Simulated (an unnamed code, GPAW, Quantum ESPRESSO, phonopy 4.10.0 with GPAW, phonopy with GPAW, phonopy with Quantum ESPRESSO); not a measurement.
# NaSnCl3 (Pm-3m): frozen phonons in the unit cell, part 2 of 2

Aim: the zone-centre modes of NaSnCl3 (Pm-3m) from the forces on displaced atoms, in more than one program.

Quantum ESPRESSO 7.5; DFT LDA, scalar-relativistic, plane waves, JTH PAW pseudopotentials (first level; the others are named where they enter).

So far. Step 5 (From forces to phonons, Quantum ESPRESSO LDA (own cell)): The lowest optical mode at Γ is imaginary, 100i cm⁻¹. Step 6 (Displaced cells, GPAW LDA): The largest force components lie between 0.011 and 0.042 eV/Å.

The structure was built from a prototype and need not be the compound's stable phase.

## Step 7: Force constants by phonopy, GPAW LDA

Level of this step: DFT LDA, scalar-relativistic, plane waves, GPAW PAW setups (phonopy 4.10.0 with GPAW).

phonons.py

```python
import numpy as np
import phonopy

ph = phonopy.load('phonopy_disp.yaml', produce_fc=False, is_nac=False)
f = np.load('forces.npy')
ph.forces = f - f.mean(axis=1, keepdims=True)
ph.produce_force_constants()
ph.symmetrize_force_constants()
ph.run_qpoints([[0, 0, 0]])
print('THz', np.round(ph.qpoints.frequencies[0], 3))
ph.set_irreps([0, 0, 0], degeneracy_tolerance=0.05)
ph.show_irreps()
```

Command:

```console
python phonons.py
```

Log:

```text
THz [-2.988 -2.988 -2.988 -1.643 -1.643 -1.643 -0.     0.     0.     1.764
  1.764  1.764  3.318  3.318  3.318]

-------------------------------
  Irreducible representations
-------------------------------
q-point: [0. 0. 0.]
Point group: m-3m
Point group at q-point: m-3m

Original rotation matrices:

     1         2         3         4         5         6
 --------  --------  --------  --------  --------  --------
  1  0  0  -1  0  0   0 -1  0   0  1  0  -1  0  0   1  0  0
  0  1  0   0 -1  0   1  0  0  -1  0  0   0 -1  0   0  1  0
  0  0  1   0  0 -1   0  0  1   0  0 -1   0  0  1   0  0 -1

     7         8         9        10        11        12
 --------  --------  --------  --------  --------  --------
  0  1  0   0 -1  0   1  0  0  -1  0  0   0 -1  0   0  1  0
 -1  0  0   1  0  0   0 -1  0   0  1  0  -1  0  0   1  0  0
  0  0  1   0  0 -1   0  0 -1   0  0  1   0  0 -1   0  0  1

    13        14        15        16        17        18
 --------  --------  --------  --------  --------  --------
 -1  0  0   1  0  0   0  1  0   0 -1  0   0  0  1   0  0 -1
  0  1  0   0 -1  0   1  0  0  -1  0  0   1  0  0  -1  0  0
  0  0 -1   0  0  1   0  0 -1   0  0  1   0  1  0   0 -1  0

    19        20        21        22        23        24
 --------  --------  --------  --------  --------  --------
  0  0  1   0  0 -1   0  0  1   0  0 -1   0  0  1   0  0 -1
  0 -1  0   0  1  0  -1  0  0   1  0  0   0  1  0   0 -1  0
  1  0  0  -1  0  0   0 -1  0   0  1  0  -1  0  0   1  0  0

    25        26        27        28        29        30
 --------  --------  --------  --------  --------  --------
  0  0 -1   0  0  1   0  0 -1   0  0  1   0  0 -1   0  0  1
  1  0  0  -1  0  0   0 -1  0   0  1  0  -1  0  0   1  0  0
  0 -1  0   0  1  0  -1  0  0   1  0  0   0  1  0   0 -1  0

    31        32        33        34        35        36
 --------  --------  --------  --------  --------  --------
  0  0 -1   0  0  1   0  1  0   0 -1  0   1  0  0  -1  0  0
[...]
37        38        39        40        41        42
 --------  --------  --------  --------  --------  --------
[...]
43        44        45        46        47        48
 --------  --------  --------  --------  --------  --------
[...]
Transformation matrix:

 1.000  0.000  0.000
 0.000  1.000  0.000
 0.000  0.000  1.000

Rotation matrices after transformation matrix:

     E         i        C4        S4       C4^2       sgh
 --------  --------  --------  --------  --------  --------
[...]
C4        S4       C4^2       sgh       C2        sgd
 --------  --------  --------  --------  --------  --------
[...]
C4^2       sgh       C2        sgd       C3        S6
 --------  --------  --------  --------  --------  --------
[...]
C2        sgd       C3        S6        C4        S4
 --------  --------  --------  --------  --------  --------
[...]
C3        S6        C2        sgd       C3        S6
 --------  --------  --------  --------  --------  --------
[...]
C4        S4        C3        S6        C4        S4
 --------  --------  --------  --------  --------  --------
[...]
0  1  0   0 -1  0   0  0  1   0  0 -1   0  0  1   0  0 -1
  1  0  0  -1  0  0   1  0  0  -1  0  0   0 -1  0   0  1  0

    C3        S6        C2        sgd       C3        S6
 --------  --------  --------  --------  --------  --------
  0 -1  0   0  1  0  -1  0  0   1  0  0   0 -1  0   0  1  0
  0  0  1   0  0 -1   0  0  1   0  0 -1   0  0 -1   0  0  1
 -1  0  0   1  0  0   0  1  0   0 -1  0   1  0  0  -1  0  0

    C2        sgd       C3        S6        C4        S4
 --------  --------  --------  --------  --------  --------
 -1  0  0   1  0  0   0  1  0   0 -1  0   1  0  0  -1  0  0
  0  0 -1   0  0  1   0  0 -1   0  0  1   0  0 -1   0  0  1
  0 -1  0   0  1  0  -1  0  0   1  0  0   0  1  0   0 -1  0

Character table:

  1 (  -2.988): T1u
    ( 3,   0.0) ( 3, 180.0) ( 1,   0.0) ( 1, 180.0) ( 1, 180.0) ( 1,   0.0)
    ( 1,   0.0) ( 1, 180.0) ( 1, 180.0) ( 1,   0.0) ( 1, 180.0) ( 1,   0.0)
    ( 1, 180.0) ( 1,   0.0) ( 1, 180.0) ( 1,   0.0) ( 0,   0.0) ( 0,   0.0)
    ( 1, 180.0) ( 1,   0.0) ( 0,   0.0) ( 0,   0.0) ( 1,   0.0) ( 1, 180.0)
    ( 0,   0.0) ( 0,   0.0) ( 1, 180.0) ( 1,   0.0) ( 0,   0.0) ( 0,   0.0)
    ( 1,   0.0) ( 1, 180.0) ( 0,   0.0) ( 0,   0.0) ( 1,   0.0) ( 1, 180.0)
    ( 0,   0.0) ( 0,   0.0) ( 1, 180.0) ( 1,   0.0) ( 0,   0.0) ( 0,   0.0)
    ( 1, 180.0) ( 1,   0.0) ( 0,   0.0) ( 0,   0.0) ( 1,   0.0) ( 1, 180.0)

  4 (  -1.643): T2u
    ( 3,   0.0) ( 3, 180.0) ( 1, 180.0) ( 1,   0.0) ( 1, 180.0) ( 1,   0.0)
    ( 1, 180.0) ( 1,   0.0) ( 1, 180.0) ( 1,   0.0) ( 1,   0.0) ( 1, 180.0)
    ( 1, 180.0) ( 1,   0.0) ( 1,   0.0) ( 1, 180.0) ( 0,   0.0) ( 0,   0.0)
    ( 1,   0.0) ( 1, 180.0) ( 0,   0.0) ( 0,   0.0) ( 1, 180.0) ( 1,   0.0)
    ( 0,   0.0) ( 0,   0.0) ( 1,   0.0) ( 1, 180.0) ( 0,   0.0) ( 0,   0.0)
    ( 1, 180.0) ( 1,   0.0) ( 0,   0.0) ( 0,   0.0) ( 1, 180.0) ( 1,   0.0)
    ( 0,   0.0) ( 0,   0.0) ( 1,   0.0) ( 1, 180.0) ( 0,   0.0) ( 0,   0.0)
    ( 1,   0.0) ( 1, 180.0) ( 0,   0.0) ( 0,   0.0) ( 1, 180.0) ( 1,   0.0)

  7 (  -0.000): T1u
[...]
10 (   1.764): T1u
[...]
13 (   3.318): T1u
    ( 3,   0.0) ( 3, 180.0) ( 1,   0.0) ( 1, 180.0) ( 1, 180.0) ( 1,   0.0)
    ( 1,   0.0) ( 1, 180.0) ( 1, 180.0) ( 1,   0.0) ( 1, 180.0) ( 1,   0.0)
    ( 1, 180.0) ( 1,   0.0) ( 1, 180.0) ( 1,   0.0) ( 0,   0.0) ( 0,   0.0)
    ( 1, 180.0) ( 1,   0.0) ( 0,   0.0) ( 0,   0.0) ( 1,   0.0) ( 1, 180.0)
    ( 0,   0.0) ( 0,   0.0) ( 1, 180.0) ( 1,   0.0) ( 0,   0.0) ( 0,   0.0)
    ( 1,   0.0) ( 1, 180.0) ( 0,   0.0) ( 0,   0.0) ( 1,   0.0) ( 1, 180.0)
    ( 0,   0.0) ( 0,   0.0) ( 1, 180.0) ( 1,   0.0) ( 0,   0.0) ( 0,   0.0)
    ( 1, 180.0) ( 1,   0.0) ( 0,   0.0) ( 0,   0.0) ( 1,   0.0) ( 1, 180.0)
```

Numbers from this step:

- highest optical zone-centre mode (no LO-TO term): 110.7 cm⁻¹
- lowest optical zone-centre mode: -99.68 cm⁻¹

No LO-TO term; unit eigenvectors of the mass-weighted matrix. The modes at Γ (shares of kinetic energy by element, %) (negative means imaginary):

| mode | frequency (cm⁻¹) | symmetry | Na % | Sn % | Cl % |
| --- | --- | --- | --- | --- | --- |
| 1 | -99.7 | T1u | 73 | 0 | 27 |
| 2 | -99.7 | T1u | 73 | 0 | 27 |
| 3 | -99.7 | T1u | 73 | 0 | 27 |
| 4 | -54.8 | T2u | 0 | 0 | 100 |
| 5 | -54.8 | T2u | 0 | 0 | 100 |
| 6 | -54.8 | T2u | 0 | 0 | 100 |
| 7 | 0.0 | T1u | 9 | 48 | 43 |
| 8 | 0.0 | T1u | 9 | 48 | 43 |
| 9 | 0.0 | T1u | 9 | 48 | 43 |
| 10 | 58.8 | T1u | 18 | 18 | 64 |
| 11 | 58.8 | T1u | 18 | 18 | 64 |
| 12 | 58.8 | T1u | 18 | 18 | 64 |
| 13 | 110.7 | T1u | 0 | 34 | 66 |
| 14 | 110.7 | T1u | 0 | 34 | 66 |
| 15 | 110.7 | T1u | 0 | 34 | 66 |

The highest optical mode goes from 114 cm⁻¹ in the first level to 111 cm⁻¹ in the same cell.

## Step 8: Side by side: Quantum ESPRESSO LDA JTH PAW 50 (own cell) and GPAW LDA 650

Both runs label their modes, so like is set beside like.

Numbers from this step:

```yaml
root_mean_square_difference: 1.97 cm⁻¹
largest_difference: 3.62 cm⁻¹
```

Optical modes, paired by symmetry label. Frequencies side by side, by row:

| q (reciprocal lattice) | mode | Quantum ESPRESSO LDA JTH PAW 50 (own cell) (cm⁻¹) | GPAW LDA 650 (cm⁻¹) |
| --- | --- | --- | --- |
| 0 0 0 | 1 | -99.62 | -99.68 |
| 0 0 0 | 2 | -99.62 | -99.68 |
| 0 0 0 | 3 | -99.62 | -99.68 |
| 0 0 0 | 4 | -55.48 | -54.8 |
| 0 0 0 | 5 | -55.48 | -54.8 |
| 0 0 0 | 6 | -55.48 | -54.8 |
| 0 0 0 | 10 | 57.42 | 58.83 |
| 0 0 0 | 11 | 57.42 | 58.83 |
| 0 0 0 | 12 | 57.42 | 58.83 |
| 0 0 0 | 13 | 114.3 | 110.7 |
| 0 0 0 | 14 | 114.3 | 110.7 |
| 0 0 0 | 15 | 114.3 | 110.7 |

The largest difference on the solved modes is 3.6 cm⁻¹, 3.2 % of the first level's highest frequency, on a mode that goes from 114 to 111 cm⁻¹.

## Step 9: The ladder

Results are set side by side.

Optical modes at the zone centre, no LO-TO term. Levels:

| level | volume (Å³/atom) | highest (cm⁻¹) | median (cm⁻¹) | lowest optical (cm⁻¹) | imaginary modes |
| --- | --- | --- | --- | --- | --- |
| Quantum ESPRESSO LDA JTH PAW 50 (own cell) | 31.29 | 114.3 | 1 | -99.6 | 6 |
| GPAW LDA 650 | 31.29 | 110.7 | 2 | -99.7 | 6 |

The highest mode spans 110.7 to 114.3 cm⁻¹ over the rows.

## Step 10: Summary of results

```json
{
 "space group after relaxation": "Pm-3m",
 "highest and lowest optical mode, Quantum ESPRESSO LDA JTH PAW 50 (own cell)": "114 and -100 cm⁻¹",
 "highest and lowest optical mode, GPAW LDA 650": "111 and -100 cm⁻¹",
 "highest optical zone-centre mode (no LO-TO term) (first level)": "114.3 cm⁻¹"
}
```

What this shows: With Quantum ESPRESSO LDA the optical modes of NaSnCl3 at the zone centre run from 100i to 114 cm⁻¹, so the structure is a saddle point at this level. Without the LO-TO term the highest polar mode is the transverse one. In the first level's cell, GPAW LDA 650 misses Quantum ESPRESSO LDA JTH PAW 50 by 1.7 % of its highest frequency (root mean square). Imaginary modes count as negative numbers here; near zero a small change of the force constants moves a frequency far, so these shares overstate differences in soft modes and another measure could rank the levels otherwise. Every level has imaginary modes at the zone centre, so this structure is a saddle point. No LO-TO term was added to the displaced-cell results, so polar modes near Γ lack their splitting. These are harmonic frequencies at zero temperature: anharmonic shifts and linewidths and thermal expansion are left out. The unnamed code's run uses PAW files made for PBE under another functional. The structure is a hypothetical one, built on a prototype.

Wall times in the study that this comes from, which may hold more runs than are used here (LDA, NaSnCl3, 5 atoms, k-mesh 4×4×4), on shared hosts:

| program | run | cutoff | supercell | hardware | wall time |
| --- | --- | --- | --- | --- | --- |
| unnamed code | SCF | 420 eV | – | 4 threads of Arm Neoverse V2 | 0.91 s |

[Host names and launcher messages were left out of these logs when they were recorded.]

[Logs are printed without paths, hosts, clocks, repeated set-up lines and the standing remarks that a program may print on its own settings, such as how far it seeks lower states.]

[Hosts, paths, dates, database ids (printed as entryN), source tags and the programs' standing remarks are cut or masked in the printed files.]
